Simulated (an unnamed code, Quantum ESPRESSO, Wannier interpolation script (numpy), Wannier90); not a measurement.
# 2H CrTe2 monolayer: anomalous Hall and Nernst conductivities from Wannier functions, part 2 of 3

Wanted: a Wannier model of 2H CrTe2 monolayer with spin–orbit coupling, checked against the run, and its Hall response.

unnamed code; PBE, plane waves, spinors with spin–orbit coupling; Wannier interpolation.

So far. Step 5 (Topological invariants): The lowest 46 bands and the next ones touch, or come too close for this mesh to tell, so no index of the whole zone is read. Step 6 (Overlaps and projections): The run wrote the overlaps, projections and energies for the next step.

### Step 7. Sums over the zone

Level of this step: Wannier interpolation of PBE plane-wave DFT on spinors with spin-orbit coupling, norm-conserving fully relativistic potentials; rigid bands, intrinsic parts; majority spin along the axis (Wannier interpolation script (numpy)).

Now the model is summed over the zone. Several meshes show the convergence; the finer ones use the symmetry of the state to skip equivalent points.

A script picks the subspace from the projections, lowers the spread by a short descent, and takes spin and orbital operators from the orthonormalised projections. Pairs of states closer than 0.02 eV are damped in the spin and orbital sums (the key broadening serves the optics alone). Meshes are rounded to multiples of the Wannier mesh, and the results are averaged over the point group, which imposes its zeros and equalities. The tops of the windows are set anew from the energies on the Wannier mesh. The cell holds 16.6 Å along the normal, vacuum included. Logs give S/cm of that cell; tables and results give the sheet's conductance, and components with a current or field along the normal have no meaning. The axis is that of the majority spin, which the programs print as a positive magnetization.

File berry.in:

```
seed = w
model = projections
fermi_energy = 1.35910
temperature = 100
threads = 4
electrons = 18
moments = -0.000 0.000 2.277  -0.000 0.000 -0.140  0.000 -0.000 -0.140
meshes = 52 52 1  112 112 1  164 164 1
reduce_mesh = true
outer_window = -11.27 11.51
frozen_window = -11.27 4.36
subspace_iterations = 15
spread_steps = 150
start = atomic
broadening = 0.05
plane = -0.5 -0.5 -0.0  1 0 0  0 1 0
plane_points = 61
node_window = 0.2
node_mesh = 14
tight_binding_limit = true
bands_file = bands.tsv
path = 0 0 0  0.5 -0 0  0.33333333 0.33333333 0  0 0 0
check_window = 1.5
```

Started as:

```console
> python berry.py berry.in
```

What it wrote:

```text
Wannier interpolation of Berry-phase quantities

 bands 77, functions 28, k-points 16 (4 4 1), neighbours 8
 states in the outer window: 44 to 48; frozen: 25 to 26
 subspace: Omega_I = 37.5916 A^2 after 15 iterations; least singular value of the projections 1.60e-01; spread descent 142 steps; share on the trial orbitals 0.9705
 total spread 50.8221 A^2
   n      centre (A)                     spread (A^2)
   1    0.0000    0.0021    8.2950     4.6674
   2    0.0000   -0.1234    8.2950     4.3710
   3    0.0000    0.0035    8.2950     0.9526
   4    0.0000   -0.0945    8.2950     3.3093
   5    0.0000   -0.0064    8.2950     0.8326
   6    0.0000   -0.0057    8.2950     1.0515
[...]
sums are averaged over 12 operations of the point group (6 with time reversal)
 Fermi level of the model for 18 electrons at 100 K: 1.3487 eV (-10 meV from the typed one)

 bands on the path within 1.5 eV of the Fermi level: miss against the run's own, r.m.s. 29.6 meV, largest 148 meV (751 levels)
 model ready after 2 s

 anomalous Hall conductivity at the Fermi level (S/cm)
   mesh            T = 0: yz          zx          xy    |  T: yz          zx          xy       seconds   points summed
   52   52    1          0.0         0.0       -29.0  |         0.0         0.0       -27.1       0.9      2704
  112  112    1          0.0         0.0       -26.8  |         0.0         0.0       -26.3       0.8      2320
  164  164    1          0.0         0.0       -26.9  |         0.0         0.0       -26.5       1.6      4816
 mesh 52 52 1: spin Hall z:xy x:yz y:zx      -3.1      -0.6      -2.0; orbital     118.1      33.8      45.8; Nernst   0.000   0.000   0.016
 mesh 112 112 1: spin Hall z:xy x:yz y:zx      -5.9      -0.6      -1.9; orbital     121.7      34.6      42.5; Nernst   0.000   0.000   0.037
 mesh 164 164 1: spin Hall z:xy x:yz y:zx      -5.7      -0.6      -1.9; orbital     121.6      34.6      42.4; Nernst   0.000   0.000   0.034
 without the off-diagonal position elements, mesh 112 112 1, at T:         0.0         0.0       -24.5
 largest part removed by the averaging on the shifted mesh 52 52 1 (noise of model and mesh): ahc 0, shc 1, ohc 5

 at the Fermi level, T = 100 K: states below 18.000, density of states 3.175 /eV a cell
 anomalous Nernst conductivity yz zx xy (A/(m K)):     0.000     0.000     0.034
 plasma energies xx yy zz (eV):    1.695    1.695    0.000
 spin moment of the model (muB):    0.000    0.000    2.051
 orbital moment about the atoms (muB):   0.0000   0.0000   0.0215
 spin Hall conductivity ((hbar/e) S/cm); rows current, columns field
   x         0.0        0.0        0.0
             0.0        0.0       -0.6
             0.0        1.9        0.0
   y         0.0        0.0        0.6
             0.0        0.0        0.0
            -1.9        0.0        0.0
   z         0.0       -5.7        0.0
             5.7        0.0        0.0
             0.0        0.0        0.0
 orbital (atom-centred) Hall conductivity ((hbar/e) S/cm); rows current, columns field
   x         0.0        0.0        0.0
             0.0        0.0       34.6
             0.0      -42.4        0.0
   y         0.0        0.0      -34.6
             0.0        0.0        0.0
            42.4        0.0        0.0
   z         0.0      121.6        0.0
          -121.6        0.0        0.0
             0.0        0.0        0.0
[...]
curvature map on 61 x 61 points: largest |Omega| x y z (A^2)        0.0        0.0       87.6

 touching points of neighbouring bands within 0.2 eV: 0 found (0 s; the search isn't exhaustive)
    k (fractional)              lower band  E-EF (eV)  Chern number

 done after 7 s
```

Wall time 7.8 s (4 threads of Intel Xeon Platinum 8375C at 2.90GHz (Ice Lake), shared host); peak memory 0.14 GiB; 20 s of CPU time.

The model follows the run's bands within 1.5 eV of the Fermi energy to 30 meV r.m.s. and 148 meV at worst, inside the 50 and 400 meV that were set as limits.

Wannier model against the run's bands. The electronic bands at the labelled points (eV, zero at the Fermi level of the self-consistent run; # counts the bands kept):

```
          point    #11    #12    #13    #14    #15   #16   #17   #18
              Γ  -0.51  -0.25   0.05   1.41   1.94  2.11  2.44  2.53
0.47 of the way  -0.94  -0.72  -0.54   0.23   0.99  1.07  1.11  2.12
              M  -1.24  -0.78  -0.75  -0.47  -0.15  0.57  2.00  2.11
0.47 of the way  -1.28  -1.22  -0.79  -0.62  -0.07  0.93  1.51  2.13
              K  -1.42  -0.98  -0.94  -0.73   0.15  0.84  1.32  2.04
0.53 of the way  -1.17  -0.71  -0.61   0.09   0.63  0.98  1.00  2.06
              Γ  -0.51  -0.25   0.05   1.41   1.94  2.11  2.44  2.53
```

The same for DFT:

```
point    #11    #12    #13    #14    #15   #16   #17   #18
    Γ  -0.51  -0.25   0.05   1.41   1.94  2.11  2.44  2.53
    M  -1.24  -0.78  -0.75  -0.47  -0.15  0.57  2.00  2.11
    K  -1.41  -1.03  -0.96  -0.72   0.17  0.89  1.24  2.09
    Γ  -0.51  -0.25   0.05   1.41   1.94  2.11  2.44  2.53
```

On the meshes from coarse to fine the Hall conductance at 100 K reads -0.116, -0.112 and -0.113 e²/h. The value is small, and the last step changes it by about 9.4e-4.

On the meshes from coarse to fine the spin Hall component z:xy at 100 K reads -0.013, -0.025 and -0.024 (hbar/e) e²/h. The value is small, and the last step changes it by about 8.6e-4.

T = 100 K, mesh [164, 164, 1]. Anomalous Hall conductivity, xy against shift of the Fermi energy, zero at the neutral filling:

shift of the Fermi energy (eV), anomalous Hall conductivity, xy (e²/h) and a bar from the least value:
```
    -1.50       1.24 ###########################
    -1.40       1.54 ##############################
    -1.35       1.07 ##########################
    -1.25      -0.13 ###############
    -1.20       0.66 ######################
    -1.10       0.84 ########################
    -1.00       0.04 ################
    -0.95      -1.41 ###
    -0.85       0.18 ##################
    -0.75       0.83 #######################
    -0.70       0.91 ########################
    -0.60       1.40 #############################
    -0.55       1.35 ############################
    -0.45       0.13 #################
    -0.35       0.10 #################
    -0.30       0.09 #################
    -0.20       0.07 ################
    -0.10      -0.01 ################
    -0.05      -0.07 ###############
     0.00      -0.11 ###############
     0.05      -0.12 ###############
     0.10      -0.11 ###############
     0.20      -0.09 ###############
     0.30      -0.08 ###############
     0.35      -0.09 ###############
     0.45      -0.11 ###############
     0.55      -0.13 ###############
     0.60      -0.15 ##############
     0.70      -0.19 ##############
     0.75      -0.21 ##############
     0.85      -0.24 ##############
     0.95      -0.17 ##############
     1.00       0.46 ####################
     1.10      -1.72 
     1.20      -0.62 ##########
     1.25      -0.79 #########
     1.35      -0.71 #########
     1.40      -0.71 #########
     1.50      -0.74 #########
```

T = 100 K, mesh [164, 164, 1]. Spin Hall conductivity, z:xy against shift of the Fermi energy, zero at the neutral filling:

```
shift of the Fermi energy (eV)  spin Hall conductivity, z:xy ((hbar/e) e²/h)
                         -1.50                                         0.009
                         -1.40                                          0.69
                         -1.30                                         0.233
                         -1.20                                         0.482
                         -1.10                                         0.264
                         -1.00                                         0.039
                         -0.90                                        -0.428
                         -0.80                                         0.286
                         -0.65                                         0.714
                         -0.55                                         0.622
                         -0.45                                         0.082
                         -0.35                                        -0.023
                         -0.25                                        -0.096
                         -0.15                                        -0.107
                         -0.05                                        -0.061
                          0.00                                        -0.024
                          0.05                                         0.002
                          0.15                                             0
                          0.25                                        -0.006
                          0.35                                        -0.002
                          0.45                                         0.007
                          0.55                                         0.017
                          0.65                                         0.013
                          0.80                                         0.027
                          0.90                                         0.034
                          1.00                                         0.019
                          1.10                                         0.152
                          1.20                                         0.237
                          1.30                                         0.324
                          1.40                                         0.237
                          1.50                                         0.269
```

Sign(Ω) log10(1 + |Ω|/Å²), Ω along z of the filled states over k along [1.0, 0.0, 0.0] and k along [0.0, 1.0, 0.0].

Values, 12 rows by 16 columns, each cell a mean:
```
-0.44  0.04  0.29  0.43  0.49  0.38  0.16 -0.19 -0.32  0.19  0.28 -0.24 -0.54 -0.46 -0.30 -0.44
-0.33 -0.32  0.41  0.79  1.23  1.31  0.80  0.29 -0.39 -0.20  0.36  0.55  0.40 -0.16 -0.43 -0.27
-0.33 -0.84 -0.39  0.29 -0.01 -0.61 -0.21  0.20 -0.15 -0.75 -0.58 -0.40 -0.07  0.03 -0.43 -0.47
-0.35 -1.14 -0.92  0.29  0.11 -0.45 -0.56 -0.24  0.31 -0.01 -1.03 -0.87 -0.56 -0.51 -0.47 -0.41
-0.30 -0.94 -0.79  0.44  0.44  0.00 -0.26 -0.25  0.10  0.55  0.48 -0.79 -0.83 -0.40 -0.28 -0.28
-0.45 -0.46 -0.28  0.21  0.31  0.00 -0.26  0.20  0.11 -0.13  0.26  0.13 -0.28 -0.39 -0.35 -0.45
-0.17  0.07  0.46  0.48 -0.09 -0.38 -0.29 -0.04  0.43 -0.34 -0.34 -0.38 -0.04  0.48  0.34  0.04
 0.04  0.00  0.27  0.70  0.84 -0.59 -0.61 -0.26 -0.16 -0.23 -0.30 -0.56 -0.56  0.88  0.80  0.22
 0.42  0.46  0.48  0.50  0.72  1.09  0.05 -0.13  0.34  0.52  0.36 -0.14 -0.29  1.08  0.87  0.34
 0.44  0.40  0.35  0.47  0.53  0.45  0.68  0.38  0.11  0.21  0.43  0.00  0.01  0.57  0.68  0.30
 0.10  0.39  0.40  0.42  0.54  0.15  0.12  0.12 -0.39 -0.84 -1.23 -1.20 -0.79 -0.29  0.19  0.22
-0.11  0.02  0.39  0.54  0.56  0.16 -0.11 -0.29 -0.37 -0.30 -0.45 -0.58 -0.57 -0.42 -0.33 -0.22
```
Columns: k along [1.0, 0.0, 0.0] from -0.5 to 0.5; rows upwards: k along [0.0, 1.0, 0.0] from -0.5 to 0.5.

(Continued in part 3 of 3.)

[Logs and program files are shortened in this print: banners, set-up blocks, solver, clock and traceback lines can be left out without a mark of their own.]

[Logs are printed without paths, hosts, clocks, repeated set-up lines and the standing remarks that a program may print on its own settings, such as how far it seeks lower states.]

[Hosts, paths, dates, database ids (printed as entryN), source tags and the programs' standing remarks are cut or masked in the printed files.]

[Where a cell is said to come from a database of computed structures, the database is the Materials Project.]

[Lattice constants of own cells that a recipe calls measured were typed without a cited source.]

[This study's Quantum ESPRESSO runs used version 7.5.]
